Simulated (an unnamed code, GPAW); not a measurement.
## Screening of a field by 1T-FeCl2 under 1T-NiSe2, AC

Wanted: the out-of-plane polarisability of 1T-FeCl2 under 1T-NiSe2, AC.

Program: GPAW 26.7.0 and the unnamed code. Level of theory: unnamed-code plane waves; layer without images along its normal, relaxation of atoms and in-plane cell, with D3(BJ) dispersion; PAW set soft_1, in the first sound run; inputs show where later runs differ. Results are calculated unless marked as measured.

## (1) Set-up

The cell holds 6 atoms: 2 Cl, 1 Fe, 2 Se and 1 Ni. Its edges and angles: a = 3.525 Å, b = 3.525 Å, c = 23.513 Å, α = 90.0°, β = 90.0°, γ = 120.0°. Regions: layer 1: 1T-FeCl2, 3 atoms (2 Cl and 1 Fe); layer 2: 1T-NiSe2, 3 atoms (2 Se and 1 Ni). Vacuum lies along c.

Structure file:

```cif
data_structure
_symmetry_space_group_name_H-M 'P 1'
_symmetry_Int_Tables_number 1
_cell_length_a 3.5250
_cell_length_b 3.5250
_cell_length_c 23.5132
_cell_angle_alpha 90.000
_cell_angle_beta 90.000
_cell_angle_gamma 120.000
_cell_volume 253.02
loop_
_atom_site_label
_atom_site_type_symbol
_atom_site_fract_x
_atom_site_fract_y
_atom_site_fract_z
_atom_site_occupancy
Cl1 Cl 0.66667 0.33333 0.34023 1
Fe2 Fe 0.00000 0.00000 0.38642 1
Cl3 Cl 0.33333 0.66667 0.43260 1
Se4 Se 0.33333 0.66667 0.56444 1
Ni5 Ni 0.66667 0.33333 0.61210 1
Se6 Se 0.00000 0.00000 0.65977 1
```

## (2) Relaxing the atoms

The atoms are relaxed first, since the surface dipole, and with it the work function, follows the positions of the outer layers.

input.yaml

```yaml
crystal:
  lattice:
    - [3.525, 0.0, 0.0]
    - [-1.7625, 3.0527395483, 0.0]
    - [0.0, 0.0, 23.5132139106]
  atoms:
    - { symbol: Cl, position: [0.6666666667, 0.3333333333, 0.3402342202] }
    - { symbol: Fe, position: [0.0, 0.0, 0.3864152716], spin: 4.0 }
    - { symbol: Cl, position: [0.3333333333, 0.6666666667, 0.4325963229] }
    - { symbol: Se, position: [0.3333333333, 0.6666666667, 0.5644370833] }
    - { symbol: Ni, position: [0.6666666667, 0.3333333333, 0.6121014315] }
    - { symbol: Se, position: [0.0, 0.0, 0.6597657798] }
  periodic: [true, true, false]
magnetization:
  spin_polarized: true
kpoints:
  mp_grid: { grid: [9, 9, 1] }
hamiltonian:
  xc: pbe
  dispersion: d3bj
  pseudopotentials: { kind: paw, paw: { folder: soft_1 } }
scf:
  occupations: { method: fermi_dirac, width: 0.05 }
relax:
  f_tol: 0.01
  max_steps: 90
  cell: {}
```

Started as:

```sh
$ dft run input.yaml --threads 4 --pin off --max-ram 8192MiB --backend cpu --events-out ev --progress --plain --runs-dir out
```

Numbers of over 12 decimals in the logs are rounded to 6 here.

Log:

```text
Warning: crystal.periodic: the lattice vector that does not repeat stood 0.000° off the slab's normal, 23.513 Å along it as the deck builds it. The run solves the slab on a vector along the normal, 38.826 Å long, with every atom where it was (on the deck's vector they left 16.00 Å outside them, and the widest stretch free of ions among them is 3.10 Å). A fractional position that the run reports is one of the run's ce [...]
crystal.periodic: the lattice vector that does not repeat stood 0.000° off the slab's normal, 23.513 Å along it as the deck builds it. The run solves the slab on a vector along the normal, 38.826 Å long, with every atom where it was (on the deck's vector they left 16.00 Å outside them, and the widest stretch free of ions among them is 3.10 Å). A fractional position that the run reports is one of the run's cell, which [...]
Engine: dft, x86_64-unknown-linux-gnu
Pseudopotentials: kind: paw
Pseudopotential: Cl, paw, valence charge 7, recommended cutoff 420 eV (normal), soft_1/Cl.paw
Pseudopotential: Fe, paw, valence charge 16, recommended cutoff 420 eV (normal), soft_1/Fe.paw
Pseudopotential: Se, paw, valence charge 16, recommended cutoff 420 eV (normal), soft_1/Se.paw
Pseudopotential: Ni, paw, valence charge 18, recommended cutoff 420 eV (normal), soft_1/Ni.paw
Functional definition: PBE
  parameter kappa = 0.804
  parameter beta = 0.066725
  exchange = pbe_x(kappa = kappa, mu = beta*pi^2/3)
  correlation = pbe_c(beta = beta)
Crystal: 6 atoms, lattice volume = 417.808 Å³
Basis set: ecut = 420 eV, 8091 PW (Γ), exchange–correlation on 48×48×540 points (8 copies of the dense FFT grid, shifted against one another)
Bands: 51, of which v1, the nominal top of the filled ones, is band 40 counted from 1 (39 counted from 0)
Symmetry: 6 space group operations
Space group: P3m1 (ITA 156), of the structure as read, at distance tolerance 7.5e-5 Å
Magnetic group: BNS 156.49 (UNI 1279), of the structure as read, at distance tolerance 7.5e-5 Å
k-points: 12 of 81 (time reversal used)
Non-local potential: Cl, projectors of the file, l = 0: 2, l = 1: 2, l = 2: 1
Non-local potential: Fe, projectors of the file, l = 0: 3, l = 1: 2, l = 2: 3, l = 3: 1
Non-local potential: Se, projectors of the file, l = 0: 2, l = 1: 2, l = 2: 3, l = 3: 1
Non-local potential: Ni, projectors of the file, l = 0: 3, l = 1: 2, l = 2: 3, l = 3: 1
PAW form: soft (Blöchl's): semilocal exchange-correlation on the pseudo side does not see the compensation charge
PAW one-centre angular grid: Cl, 110 points (default); XC on 64 Gauss nodes
PAW one-centre angular grid: Fe, 590 points (default); XC on 64 Gauss nodes
PAW one-centre angular grid: Se, 590 points (default); XC on 64 Gauss nodes
PAW one-centre angular grid: Ni, 590 points (default); XC on 64 Gauss nodes
Initial density: superposition of atomic densities (neutral atoms: chi_scale 0, normalization atom)
Starting moments: Σ|m| = 4 μB on 1 of 6 sites
Initial wavefunctions: pseudopotential atomic-orbital guess
Functional: x = pbe(κ = 0.804, μ = 0.219515), c = pbe(β = 0.066725)
iter 1 solved again at ethr=2.92e-3 eV; its pass at ethr=3.10e-3 eV (dr2=2.34e0 eV) is discarded
SCF iter   1: F=—  HF=-23418.903132 eV  |F-HF|=—  |Δ(HF+E_count)|=         —  Δρ=1.04e-2 (↑1.02e-2 ↓1.04e-2)  dr2=2.29e0  dr2_m=6.72e-2  M=4.116 μB ∫|m|=4.131 μB  β_m=0.30  ethr=2.92e-3  ⟨swp⟩=1.6  Hψ=9498  notcnv=0
Mixer restart at iter 1: flushing history
preconditioner: auto → LDOS  [metal: Δε(μ)=0.031 eV  Ē_g=10.380 eV  σ=0.050 eV  W_gap=0.15  n_scr=42 (ndim 8)  ℏωp=12.1 eV  f_vac=0.718  D(μ)=4.18/eV (n_scr^D=16)]
spin=Collinear: LDOS preconditioning applied to the charge; magnetization (m = ρ↑ − ρ↓) channel mixes plain (no charge-response kernel on spin).
SCF iter   2: F=—  HF=-23419.564718 eV  |F-HF|=—  |Δ(HF+E_count)|=   6.62e-1  Δρ=7.28e-3 (↑7.14e-3 ↓7.28e-3)  dr2=1.02e0  dr2_m=2.85e-2  M=4.063 μB ∫|m|=4.080 μB  β_m=0.51  ethr=2.86e-3  ⟨swp⟩=3.5  Hψ=2324  notcnv=0  defer=34
SCF iter   3: F=—  HF=-23420.552400 eV  |F-HF|=—  |Δ(HF+E_count)|=   9.88e-1  Δρ=5.67e-3 (↑5.67e-3 ↓3.27e-3)  dr2=1.51e-1  dr2_m=3.69e-2  M=3.956 μB ∫|m|=3.969 μB  β_m=0.75  ethr=1.27e-3  ⟨swp⟩=4.2  Hψ=2763  notcnv=0  defer=76
SCF iter   4: F=—  HF=-23420.751450 eV  |F-HF|=—  |Δ(HF+E_count)|=         —  Δρ=1.04e-2 (↑9.08e-3 ↓1.04e-2)  dr2=1.29e0  dr2_m=2.13e-2  M=3.833 μB ∫|m|=3.856 μB  β_m=0.75  ethr=1.89e-4  ⟨swp⟩=4.1  Hψ=3159  notcnv=0  defer=86
SCF iter   5: F=—  HF=-23420.974431 eV  |F-HF|=—  |Δ(HF+E_count)|=   2.23e-1  Δρ=1.40e-2 (↑1.36e-2 ↓1.40e-2)  dr2=2.05e0  dr2_m=6.74e-3  M=3.989 μB ∫|m|=4.000 μB  β_m=0.36  ethr=1.89e-4  ⟨swp⟩=5.1  Hψ=3450  notcnv=0  defer=89
SCF iter   6: F=—  HF=-23420.646283 eV  |F-HF|=—  |Δ(HF+E_count)|=   3.28e-1  Δρ=3.58e-3 (↑3.48e-3 ↓3.58e-3)  dr2=1.23e-1  dr2_m=6.92e-4  M=3.913 μB ∫|m|=3.935 μB  β_m=0.69  ethr=1.89e-4  ⟨swp⟩=4.1  Hψ=3086  notcnv=0  defer=87
SCF iter   7: F=—  HF=-23420.638334 eV  |F-HF|=—  |Δ(HF+E_count)|=   7.95e-3  Δρ=1.32e-3 (↑1.32e-3 ↓1.24e-3)  dr2=3.58e-2  dr2_m=2.44e-4  M=3.940 μB ∫|m|=3.960 μB  β_m=0.66  ethr=1.54e-4  ⟨swp⟩=3.2  Hψ=2491  notcnv=0  defer=87
SCF iter   8: F=—  HF=-23420.630084 eV  |F-HF|=—  |Δ(HF+E_count)|=   8.25e-3  Δρ=3.74e-4 (↑1.95e-4 ↓3.74e-4)  dr2=7.67e-4  dr2_m=1.38e-4  M=3.918 μB ∫|m|=3.942 μB  β_m=0.78  ethr=4.48e-5  ⟨swp⟩=3.0  Hψ=2633  notcnv=0  defer=87
SCF iter   9: F=—  HF=-23420.630617 eV  |F-HF|=—  |Δ(HF+E_count)|=   5.33e-4  Δρ=7.32e-5 (↑7.32e-5 ↓5.82e-5)  dr2=4.25e-5  dr2_m=4.40e-6  M=3.920 μB ∫|m|=3.945 μB  β_m=0.78  ethr=9.59e-7  ⟨swp⟩=3.1  Hψ=2712  notcnv=0  defer=90
SCF iter  10: F=—  HF=-23420.630641 eV  |F-HF|=—  |Δ(HF+E_count)|=   2.34e-5  Δρ=4.82e-5 (↑1.47e-5 ↓4.82e-5)  dr2=3.12e-5  dr2_m=2.46e-6  M=3.919 μB ∫|m|=3.944 μB  β_m=0.80  ethr=5.31e-8  ⟨swp⟩=3.0  Hψ=2528  notcnv=0  defer=90
SCF iter  11: F=—  HF=-23420.630642 eV  |F-HF|=—  |Δ(HF+E_count)|=   1.32e-6  Δρ=1.47e-5 (↑7.40e-6 ↓1.47e-5)  dr2=5.07e-6  dr2_m=3.69e-7  M=3.919 μB ∫|m|=3.945 μB  β_m=0.87  ethr=3.90e-8  ⟨swp⟩=2.1  Hψ=1552  notcnv=0  defer=90
SCF iter  12: F=—  HF=-23420.630642 eV  |F-HF|=—  |Δ(HF+E_count)|=   2.50e-7  Δρ=4.58e-6 (↑4.33e-6 ↓4.58e-6)  dr2=1.52e-6  dr2_m=1.15e-8  M=3.920 μB ∫|m|=3.945 μB  β_m=0.74  ethr=6.34e-9  ⟨swp⟩=3.0  Hψ=1988  notcnv=0  defer=90
SCF iter  13: F=—  HF=-23420.630642 eV  |F-HF|=—  |Δ(HF+E_count)|=   6.53e-8  Δρ=1.55e-6 (↑1.27e-6 ↓1.55e-6)  dr2=8.54e-8  dr2_m=1.69e-9  M=3.920 μB ∫|m|=3.945 μB  β_m=0.71  ethr=1.90e-9  ⟨swp⟩=2.3  Hψ=1589  notcnv=0  defer=90
[...]
SCF iter   2: F=—  HF=-23421.806843 eV  |F-HF|=—  |Δ(HF+E_count)|=   3.90e-5  Δρ=3.04e-5 (↑1.27e-5 ↓3.04e-5)  dr2=1.22e-4  dr2_m=7.03e-7  M=3.970 μB ∫|m|=3.993 μB  β_m=0.30  ethr=1.25e-8  ⟨swp⟩=3.6  Hψ=2722  notcnv=0
SCF iter   3: F=—  HF=-23421.806841 eV  |F-HF|=—  |Δ(HF+E_count)|=   1.72e-6  Δρ=1.41e-5 (↑7.95e-6 ↓1.41e-5)  dr2=1.13e-5  dr2_m=8.45e-8  M=3.971 μB ∫|m|=3.994 μB  β_m=0.28  ethr=1.25e-8  ⟨swp⟩=2.2  Hψ=1566  notcnv=0
SCF iter   4: F=—  HF=-23421.806841 eV  |F-HF|=—  |Δ(HF+E_count)|=   4.23e-7  Δρ=3.45e-6 (↑3.45e-6 ↓3.06e-6)  dr2=2.31e-7  dr2_m=4.89e-9  M=3.971 μB ∫|m|=3.994 μB  β_m=0.30  ethr=1.25e-8  ⟨swp⟩=1.4  Hψ=1235  notcnv=0
SCF iter   5: F=—  HF=-23421.806841 eV  |F-HF|=—  |Δ(HF+E_count)|=   2.95e-7  Δρ=3.15e-6 (↑2.08e-6 ↓3.15e-6)  dr2=1.39e-7  dr2_m=1.50e-8  M=3.971 μB ∫|m|=3.994 μB  β_m=0.45  ethr=2.89e-10  ⟨swp⟩=3.2  Hψ=2453  notcnv=0
SCF iter   6: F=—  HF=-23421.806841 eV  |F-HF|=—  |Δ(HF+E_count)|=   4.17e-7  Δρ=2.76e-6 (↑2.65e-6 ↓2.76e-6)  dr2=1.56e-7  dr2_m=1.58e-8  M=3.971 μB ∫|m|=3.994 μB  β_m=0.56  ethr=1.74e-10  ⟨swp⟩=2.7  Hψ=1987  notcnv=0
SCF iter   7: F=—  HF=-23421.806842 eV  |F-HF|=—  |Δ(HF+E_count)|=   3.07e-7  Δρ=1.76e-6 (↑1.47e-6 ↓1.76e-6)  dr2=3.74e-8  dr2_m=2.37e-9  M=3.971 μB ∫|m|=3.994 μB  β_m=0.51  ethr=1.74e-10  ⟨swp⟩=3.0  Hψ=2550  notcnv=0
SCF iter   8: F=—  HF=-23421.806842 eV  |F-HF|=—  |Δ(HF+E_count)|=   4.76e-9  Δρ=6.10e-7 (↑5.65e-7 ↓6.10e-7)  dr2=9.36e-9  dr2_m=2.64e-10  M=3.971 μB ∫|m|=3.994 μB  β_m=0.53  ethr=4.67e-11  ⟨swp⟩=3.1  Hψ=2299  notcnv=0
SCF iter   9: F=—  HF=-23421.806842 eV  |F-HF|=—  |Δ(HF+E_count)|=  6.98e-10  Δρ=5.35e-7 (↑4.21e-7 ↓5.35e-7)  dr2=7.83e-9  dr2_m=7.31e-11  M=3.971 μB ∫|m|=3.994 μB  β_m=0.49  ethr=1.17e-11  ⟨swp⟩=2.4  Hψ=1931  notcnv=0
SCF iter  10: F=—  HF=-23421.806842 eV  |F-HF|=—  |Δ(HF+E_count)|=   4.48e-9  Δρ=2.32e-7 (↑1.01e-7 ↓2.32e-7)  dr2=1.56e-9  dr2_m=3.62e-11  M=3.971 μB ∫|m|=3.994 μB  β_m=0.56  ethr=9.79e-12  ⟨swp⟩=2.6  Hψ=1770  notcnv=0
SCF iter  11: F=—  HF=-23421.806842 eV  |F-HF|=—  |Δ(HF+E_count)|=  9.06e-10  Δρ=9.20e-8 (↑2.92e-8 ↓9.20e-8)  dr2=2.52e-10  dr2_m=7.31e-12  M=3.971 μB ∫|m|=3.994 μB  β_m=0.72  ethr=1.95e-12  ⟨swp⟩=3.0  Hψ=1933  notcnv=0
SCF iter  12: F=—  HF=-23421.806842 eV  |F-HF|=—  |Δ(HF+E_count)|=  2.07e-10  Δρ=5.17e-8 (↑5.07e-8 ↓5.17e-8)  dr2=4.08e-11  dr2_m=1.17e-13  M=3.971 μB ∫|m|=3.994 μB  β_m=0.80  ethr=1.00e-12  ⟨swp⟩=2.1  Hψ=1678  notcnv=0
SCF iter  13: F=—  HF=-23421.806842 eV  |F-HF|=—  |Δ(HF+E_count)|=  1.53e-10  Δρ=3.25e-8 (↑3.25e-8 ↓2.73e-8)  dr2=4.66e-11  dr2_m=5.26e-13  M=3.971 μB ∫|m|=3.994 μB  β_m=0.57  ethr=1.00e-12  ⟨swp⟩=1.9  Hψ=1407  notcnv=0
SCF iter  14: F=—  HF=-23421.806842 eV  |F-HF|=—  |Δ(HF+E_count)|=  1.86e-10  Δρ=2.28e-8 (↑1.96e-8 ↓2.28e-8)  dr2=2.31e-11  dr2_m=1.02e-12  M=3.971 μB ∫|m|=3.994 μB  β_m=0.47  ethr=1.00e-12  ⟨swp⟩=1.4  Hψ=1300  notcnv=0
SCF iter  15: F=—  HF=-23421.806842 eV  |F-HF|=—  |Δ(HF+E_count)|=  3.27e-11  Δρ=7.72e-9 (↑3.93e-9 ↓7.72e-9)  dr2=1.80e-12  dr2_m=6.52e-14  M=3.971 μB ∫|m|=3.994 μB  β_m=0.58  ethr=1.00e-12  ⟨swp⟩=1.6  Hψ=1385  notcnv=0
SCF iter  16: F=—  HF=-23421.806842 eV  |F-HF|=—  |Δ(HF+E_count)|=  1.82e-11  Δρ=3.35e-8 (↑4.37e-9 ↓3.35e-8)  dr2=3.06e-11  dr2_m=1.14e-12  M=3.971 μB ∫|m|=3.994 μB  β_m=0.61  ethr=1.00e-12  ⟨swp⟩=1.3  Hψ=1323  notcnv=0
SCF iter  17: F=-23421.806842 eV  HF=-23421.806842 eV  |F-HF|=3.49e-10  |Δ(HF+E_count)|=  1.20e-10  Δρ=1.22e-8 (↑6.27e-9 ↓1.22e-8)  dr2=4.41e-12  dr2_m=1.09e-13  M=3.971 μB ∫|m|=3.994 μB  ethr=1.00e-12  ⟨swp⟩=5.8  Hψ=5688  notcnv=0
WARN: dispersion: an atom stands within reach of a switch of its C6 between two reference coordination numbers of its element: through that C6 alone, e_disp changes by 0.025 eV or more while the distances to its neighbours run over a stretch of 0.05 Å that contains this geometry (sites counted from 0 in the run's list of atoms or, in a supercell that it derives, in that cell's: here a list of 6) — site 1 (Fe): coordination number 5.274 (about 4.94 to 5.61 with every neighbour 0.05 Å farther or nearer), switch near 5.393 between the references 1.648 (weight 1.00) and 9.138 (weight 0.00), e_disp changing by some 0.13 eV. [rest of the remark cut]
SCF 10 converged in 17 iterations: F = -23421.806842 eV  dr2 = 4.41e-12
relax step  10: F+E_penalty+E_count = -23421.80684165 eV  Δ(F+E_penalty+E_count) = +6.663e-4 eV  max|allowed force component| = 2.275e-3 eV/Å  Δτ_max = 0.0000 Å  P = -0.017 N/m  Ω = 408.248 Å³  fix = [c, alpha, beta]  reactions: c -0.000 N/m  stress off target by 1.70e-2 N/m on what of the cell is left free  SCF on the basis re-selected at this cell (its energy is not comparable with the rows above)  (17 SCF iters)
basis re-selected at this cell: Δ(F+E_penalty+E_count) = +6.663e-4 eV, ΔP = -0.005 N/m vs the last step (what re-selecting the basis moved, of the pressure what is left beyond the Pulay correction that the steps carried, after the strain that the cell walked since its last selection, with what the two solves' SCF thresholds leave and, on support functions, any second-order correction that the steps lacked; it is no m [...]
SCF converged after 17 iterations
Magnetization: 3.9707 μB (41.9854 up, 38.0146 down)
Absolute magnetization: 3.9941 μB (∫|ρ↑−ρ↓|, with the PAW one-centre terms)
Spin contamination: 0.0326 ħ² per cell (⟨S²⟩ above its minimum at these occupations)
Per-site moments (μB) at R_I (Å): [(0.159484, 1.011788), (3.455505, 1.011788), (0.154631, 1.013692), (0.000237276, 0.979188), (0.00152424, 0.979188), (0.00132199, 0.979749)]
Free energy (F): -23421.806842 eV
Harris-Foulkes:  -23421.806842 eV  (|F-HF|=3.49e-10)
Internal energy: -23421.782780 eV  (E = F + TS)
E sigma→0 (E₀):  -23421.794811 eV
Entropy (-TS):   -0.024062 eV (-4.010 meV/atom)
Fermi energy:    -5.158051 eV
--- Per-component energies (eV) ---
  E_band       = -2706.087914
  E_kinetic    = 1188.899425
  E_local      = -349830.958783  (includes V_loc(G=0)·N_el)
  E_nonlocal   = -466.563739
  E_hartree    = 174202.952482
  E_xc         = -605.360032
  E_vxc        = -697.090232  (∫ρ·V_xc dr)
  E_paw        = -8618.196512  (= ΣΔE_a)
  E_vpaw       = -1306.278996  (= ΣTr[D̂ρ^β])
  E_aug_tail   = -0.000715  (compensation charges beyond the density's cutoff)
  E_ewald      = 160709.017065
  E_disp       = -1.571969  (pairwise vdW)
  E_smearing   = -0.024062  (= −TS)
  E_closure    = 0.000000  (closes the sum)
  Σ components = -23421.806842   (vs F -23421.806842, Δ=0.00e0)
--- Forces (eV/Å), atoms counted from 1 ---
  atom   1  Cl     0.00000000     0.00000000     0.00070362
  atom   2  Fe     0.00000000     0.00000000     0.00033525
  atom   3  Cl    -0.00000000    -0.00000000    -0.00227546
  atom   4  Se    -0.00000000    -0.00000000     0.00075086
  atom   5  Ni    -0.00000000    -0.00000000     0.00015639
  atom   6  Se     0.00000000     0.00000000     0.00032910
  max |Σ_I F_I| component: 2.35e-7 eV/Å
--- 2D stress c σ (N/m, compression-positive) ---
       -0.016955       0.000000      -0.000000
       -0.000000      -0.016955       0.000000
       -0.000000       0.000000      -0.000000
  P = ½ c Tr σ = -0.0170 N/m
--- Relaxed structure (9 steps of the walk, 9 accepted, 1 SCFs on fresh bases) ---
  F+E_penalty+E_count = -23421.80684165 eV   max|allowed force component| = 2.275e-3 eV/Å   (the final SCF, on the basis selected at the relaxed cell)
  cell:  # Å, volume = 408.2484 Å³
    - [3.484442, -3.0018972836614852e-18, 0]
    - [-1.742221, 3.017615, 0]
    - [0, 0, 38.826428]
  atoms:
    - { symbol: Cl, position: [0.666667, 0.333333, 0.186435] }
    - { symbol: Fe, position: [9.321911618857142e-18, 0, 0.222578] }
    - { symbol: Cl, position: [0.333333, 0.666667, 0.258928] }
    - { symbol: Se, position: [0.333333, 0.666667, 0.349577] }
    - { symbol: Ni, position: [0.666667, 0.333333, 0.382031] }
    - { symbol: Se, position: [-1.2226754096192176e-17, 0, 0.414551] }
```

The job ended after 2.1 min (4 threads of Intel Xeon Platinum 8488C (Sapphire Rapids), shared host; peak memory 1.1 GiB).

Step by step:

| step | energy less that of the first step (eV) | largest force component (eV/Å) | volume (Å³) |
| --- | --- | --- | --- |
| 1 | 0.0000 | 2.8647 | 417.81 |
| 2 | -0.7098 | 1.1127 | 418.21 |
| 3 | -1.0412 | 1.6484 | 419.17 |
| 4 | -1.0489 | 0.6418 | 427.17 |
| 5 | -1.1410 | 0.3323 | 420.37 |
| 6 | -1.1737 | 0.0964 | 411.33 |
| 7 | -1.1762 | 0.0537 | 409.10 |
| 8 | -1.1768 | 0.0299 | 408.01 |
| 9 | -1.1769 | 0.0024 | 408.25 |
| 10* | -1.1762 | 0.0023 | 408.25 |

Relaxation steps marked * repeat the geometry before them on a plane-wave basis chosen anew for their cell, so energy and pressure can jump there.

The run keeps the 6 symmetry operations that it works with, so distortions that break them were not tested.

| cell as run | before | after | change |
| --- | --- | --- | --- |
| a (Å) | 3.525 | 3.484 | -1.2 % |
| b (Å) | 3.525 | 3.484 | -1.2 % |

The atoms that moved most (Å, along periodic axes as changes of fractional coordinates times the final cell, across vacuum about the mean position):

| atom | dx | dy | dz | length |
| --- | --- | --- | --- | --- |
| Cl1 | 0.000 | 0.000 | -0.761 | 0.761 |
| Se6 | 0.000 | 0.000 | 0.582 | 0.582 |
| Fe2 | 0.000 | 0.000 | -0.444 | 0.444 |
| Ni5 | 0.000 | 0.000 | 0.440 | 0.440 |
| Se4 | 0.000 | 0.000 | 0.301 | 0.301 |
| Cl3 | 0.000 | 0.000 | -0.118 | 0.118 |

Final coordinates:

```xyz
6
Lattice="3.4844 0.0000 0.0000 -1.7422 3.0176 0.0000 0.0000 0.0000 38.8264" Properties=species:S:1:pos:R:3
Cl    1.7422    1.0059    7.2386
Fe    0.0000    0.0000    8.6419
Cl    0.0000    2.0117   10.0532
Se    0.0000    2.0117   13.5728
Ni    1.7422    1.0059   14.8329
Se    0.0000    0.0000   16.0955
```

This step gave:

```
free energy            : -23421.8068 eV
smearing term TS       : 0.02406 eV
magnetization          : 3.971 μB
absolute magnetization : 3.994 μB
site moments           : 0.1595, 3.456, 0.1546, 2.37e-4, 0.001524, 0.001322 μB
symmetry operations    : 6
```

Site moment by atom:

| atom | site moment (μB) |
| --- | --- |
| Cl1 | 0.16 |
| Fe2 | 3.46 |
| Cl3 | 0.15 |
| Se4 | 0.00 |
| Ni5 | 0.00 |
| Se6 | 0.00 |

The relaxation lowered the energy of the cell by 1.18 eV.

[end of part 1 of 2]

[Logs are printed without paths, hosts, clocks, repeated set-up lines and the standing remarks that a program may print on its own settings, such as how far it seeks lower states.]

[Hosts, paths, dates, database ids (printed as entryN), source tags and the programs' standing remarks are cut or masked in the printed files.]
